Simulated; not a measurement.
# Bands, cutoff and cost in G0W0 for Te2Pt (1T monolayer)

Aim: see how the G0W0 gap of Te2Pt (1T monolayer) on PBE moves with empty bands and screening cutoff, and what each rung costs.

Main program and level: unnamed code; G0W0 on PBE, plane waves, PAW; PAW set soft_1.

This is a report of a sequence of runs, with most program output left out.

## 1. Starting point

The cell holds 3 atoms: 1 Pt and 2 Te. Its edges and angles: a = 4.027 Å, b = 4.027 Å, c = 28.700 Å, α = 90.0°, β = 90.0°, γ = 120.0°. Vacuum lies along c.

The structure was relaxed with PBE. The runs that relaxed it are not among those shown. Spin-orbit coupling is left out unless a step names it. The Coulomb interaction is cut off across the vacuum.

## 2. 128 empty bands, screening to 27 eV

Now the one-shot GW correction: screening in the RPA, then the self-energy of the levels asked for. This step takes PAW set soft_1 files.

input.yaml

```yaml
crystal:
  lattice:
    - [4.0267128038, 0.0, 0.0]
    - [-2.0133564019, 3.4872355818, 0.0]
    - [0.0, 0.0, 28.7]
  atoms:
    - { symbol: Pt, position: [0.0, 0.0, 0.5] }
    - { symbol: Te, position: [0.3333333333, 0.6666666667, 0.5483232634] }
    - { symbol: Te, position: [0.6666666667, 0.3333333333, 0.4516767366] }
  periodic: [true, true, false]
kpoints:
  mp_grid: { grid: [6, 6, 1] }
hamiltonian:
  xc: pbe
  pseudopotentials: { kind: paw, paw: { folder: soft_1 } }
scf:
  occupations: { method: fixed }
gw:
  n_empty_bands: 128
  ecut_chi: 27.0
  qp_bands: [v2, c2]
  qp_kpoints: band_edges
  screening: { model: contour_deformation }
```

Run with:

```console
$ dft run input.yaml --threads 4 --pin off --max-ram 17510MiB --backend cpu --events-out ev --progress --plain --runs-dir out
```

Elapsed: 37 s, on 4 threads of Arm Neoverse V1, shared host; peak memory 1 GiB; 2.3 min of CPU time.

Numbers from this step:

- bands summed: 153
- plane waves in the screening matrix: 127
- q-points in the mesh: 36
- G0W0 gap on the mesh: 1.420 eV
- k of the valence top: 0, 0, 0
- k of the conduction bottom: 0, 0.1667, 0
- starting gap on the mesh: 0.9965 eV
- Z at the valence top: 0.7044
- Z at the conduction bottom: 0.7055
- least direct G0W0 gap on the computed points: 1.760 eV

The gap on the mesh goes from 1.00 eV to 1.42 eV, a correction of +0.42 eV. Between the two edge states, bare exchange in place of the xc potential would open the gap by 3.71 eV, and correlation takes back 3.29 eV.

## 3. 363 empty bands, screening to 54 eV

Bands and screening cutoff are moved together, since each hides the error of the other.

input.yaml, as its differences from that of step 2:

```diff
@@ -18,4 +18,4 @@
 gw:
-  n_empty_bands: 128
-  ecut_chi: 27.0
+  n_empty_bands: 363
+  ecut_chi: 54.0
   qp_bands: [v2, c2]
```

Run time: 2.5 min. Hardware: 4 threads; peak memory 2.4 GiB.

This step gave:

```yaml
bands_summed: 388
plane_waves_in_the_screening_matrix: 389
q_points_in_the_mesh: 36
g0w0_gap_on_the_mesh: 1.549 eV
k_of_the_valence_top: 0, 0, 0
k_of_the_conduction_bottom: 0, 0.1667, 0
starting_gap_on_the_mesh: 0.9965 eV
z_at_the_valence_top: 0.6988
z_at_the_conduction_bottom: 0.7002
least_direct_g0w0_gap_on_the_computed_points: 1.859 eV
```

Against the run with 6×6×1 mesh, 128 empty bands, screening to 27 eV, PAW set soft_1 files, the gap moves by +0.13 eV.

## 4. 781 empty bands, screening to 90 eV

input.yaml, as its differences from that of step 3:

```diff
@@ -17,5 +17,6 @@
   occupations: { method: fixed }
+  convergence: { dr2_threshold: 1.0e-10 }
 gw:
-  n_empty_bands: 363
-  ecut_chi: 54.0
+  n_empty_bands: 781
+  ecut_chi: 90.0
   qp_bands: [v2, c2]
```

Wall time 11 min (4 threads); peak memory 5.9 GiB.

This step gave:

```yaml
bands_summed: 806
plane_waves_in_the_screening_matrix: 783
g0w0_gap_on_the_mesh: 1.617 eV
k_of_the_valence_top: 0, 0, 0
k_of_the_conduction_bottom: 0, 0.1667, 0
starting_gap_on_the_mesh: 0.9965 eV
least_direct_g0w0_gap_on_the_computed_points: 1.911 eV
```

Against the run with 6×6×1 mesh, 363 empty bands, screening to 54 eV, PAW set soft_1 files, the gap moves by +0.07 eV.

## 5. Changing the k mesh: 3×3×1 mesh, 363 empty bands, screening to 54 eV, PAW set soft_1 files

Only the mesh changes. It samples the long-range screening, which converges on its own terms. Bands and cutoff differ from the step before, so it is read against an earlier run that matches them.

input.yaml, as its differences from that of step 4:

```diff
@@ -11,3 +11,3 @@
 kpoints:
-  mp_grid: { grid: [6, 6, 1] }
+  mp_grid: { grid: [3, 3, 1] }
 hamiltonian:
@@ -17,6 +17,5 @@
   occupations: { method: fixed }
-  convergence: { dr2_threshold: 1.0e-10 }
 gw:
-  n_empty_bands: 781
-  ecut_chi: 90.0
+  n_empty_bands: 363
+  ecut_chi: 54.0
   qp_bands: [v2, c2]
```

The job ended after 35 s (4 threads; peak memory 1.8 GiB; 2.1 min of CPU time).

Numbers from this step:

* bands summed: 388
* plane waves in the screening matrix: 389
* G0W0 gap on the mesh: 1.846 eV
* k of the valence top: 0, 0, 0
* k of the conduction bottom: 0.3333, 0.3333, 0
* starting gap on the mesh: 1.070 eV
* least direct G0W0 gap on the computed points: 2.989 eV

Against the run with 6×6×1 mesh, 363 empty bands, screening to 54 eV, PAW set soft_1 files, the gap moves by +0.30 eV, while the start moved by +0.07 eV. A band edge is found at another k point on this mesh.

## 6. Convergence and cost

Times are wall times on 4 threads of Arm Neoverse V1, shared host, good to a factor of about two.

```
 mesh           files            frequency  bands summed  cutoff (eV)  start (eV)  G0W0 (eV)     time  host memory (GiB)
6×6×1  PAW set soft_1  contour deformation           153           27       0.997      1.420     37 s               1.00
6×6×1  PAW set soft_1  contour deformation           388           54       0.997      1.549  2.5 min                2.4
6×6×1  PAW set soft_1  contour deformation           806           90       0.996      1.617   11 min                5.9
3×3×1  PAW set soft_1  contour deformation           388           54       1.070      1.846     35 s                1.8
```

The parts of the quasiparticle energy at the two band edges (eV; QP = start + Σx + Σc − Vxc):

| run | edge | start | Σx | Σc | Vxc | Z | QP |
| --- | --- | --- | --- | --- | --- | --- | --- |
| 153 bands | valence top | -4.80 | -16.00 | 1.24 | -15.03 | 0.70 | -4.53 |
| 153 bands | conduction bottom | -3.80 | -15.02 | -2.05 | -17.75 | 0.71 | -3.11 |
| 388 bands | valence top | -4.80 | -16.00 | 0.87 | -15.03 | 0.70 | -4.89 |
| 388 bands | conduction bottom | -3.80 | -15.02 | -2.28 | -17.75 | 0.70 | -3.34 |
| 806 bands | valence top | -4.80 | -16.00 | 0.61 | -15.03 | 0.70 | -5.16 |
| 806 bands | conduction bottom | -3.80 | -15.02 | -2.48 | -17.75 | 0.70 | -3.54 |

## 7. Outcome

| Item | Value |
| --- | --- |
| 153 bands, 27 eV | 1.420 eV |
| 388 bands, 54 eV | 1.549 eV |
| 806 bands, 90 eV | 1.617 eV |
| estimated limit in bands and cutoff | 1.68 eV |
| mesh and start | 6×6×1, PBE |

In words: A line in one over the bands through the two highest rungs gives 1.68 eV, +0.06 eV from the top rung; the pair below gives 1.63 eV, so the estimate is still climbing. The rungs stand 0.26 eV (153 bands), 0.13 eV (388 bands) and 0.06 eV (806 bands) from it. From 153 to 806 bands the gap moves by +0.20 eV while the time grows 17-fold. Σc changes by −0.63 eV at the valence top and −0.44 eV at the conduction bottom, so the levels themselves move more than the gap between them. On the 3×3×1 mesh in place of 6×6×1 the gap differs by +0.30 eV, of which +0.07 eV is already in the start. The cheapest rung within 0.1 eV of this estimate is that with 806 bands (11 min). The 6×6×1 mesh misses a band edge: over a band path and its finer mesh (run apart) the PBE gap is 0.80 eV, so the G0W0 gap over the zone may lie about 0.20 eV below its value on the mesh. The mesh in the plane is coarse for a sheet; gap and any exciton binding can still move on denser ones. The runs have no spin polarisation. For a closed low-spin shell that is the natural state; where a d or f shell is open it is a constraint, and the gap is then not the crystal's own. With d states at the gap, one-shot GW leans hard on its start. The many-body steps are scalar-relativistic: spin-orbit coupling is not in them.

[Paths, hosts, dates, memory and timing lines, banners, echoed tables and standing remarks are left out of the program output.]

[Logs are printed without paths, hosts, clocks, repeated set-up lines and the standing remarks that a program may print on its own settings, such as how far it seeks lower states.]

[Runs of the session that timed out or met a known fault of the program may be left out.]

[Cells called generated may have been cut or substituted from an entry of the Crystallography Open Database or the Materials Project.]

[Hosts, paths, dates, database ids (printed as entryN), source tags and the programs' standing remarks are cut or masked in the printed files.]
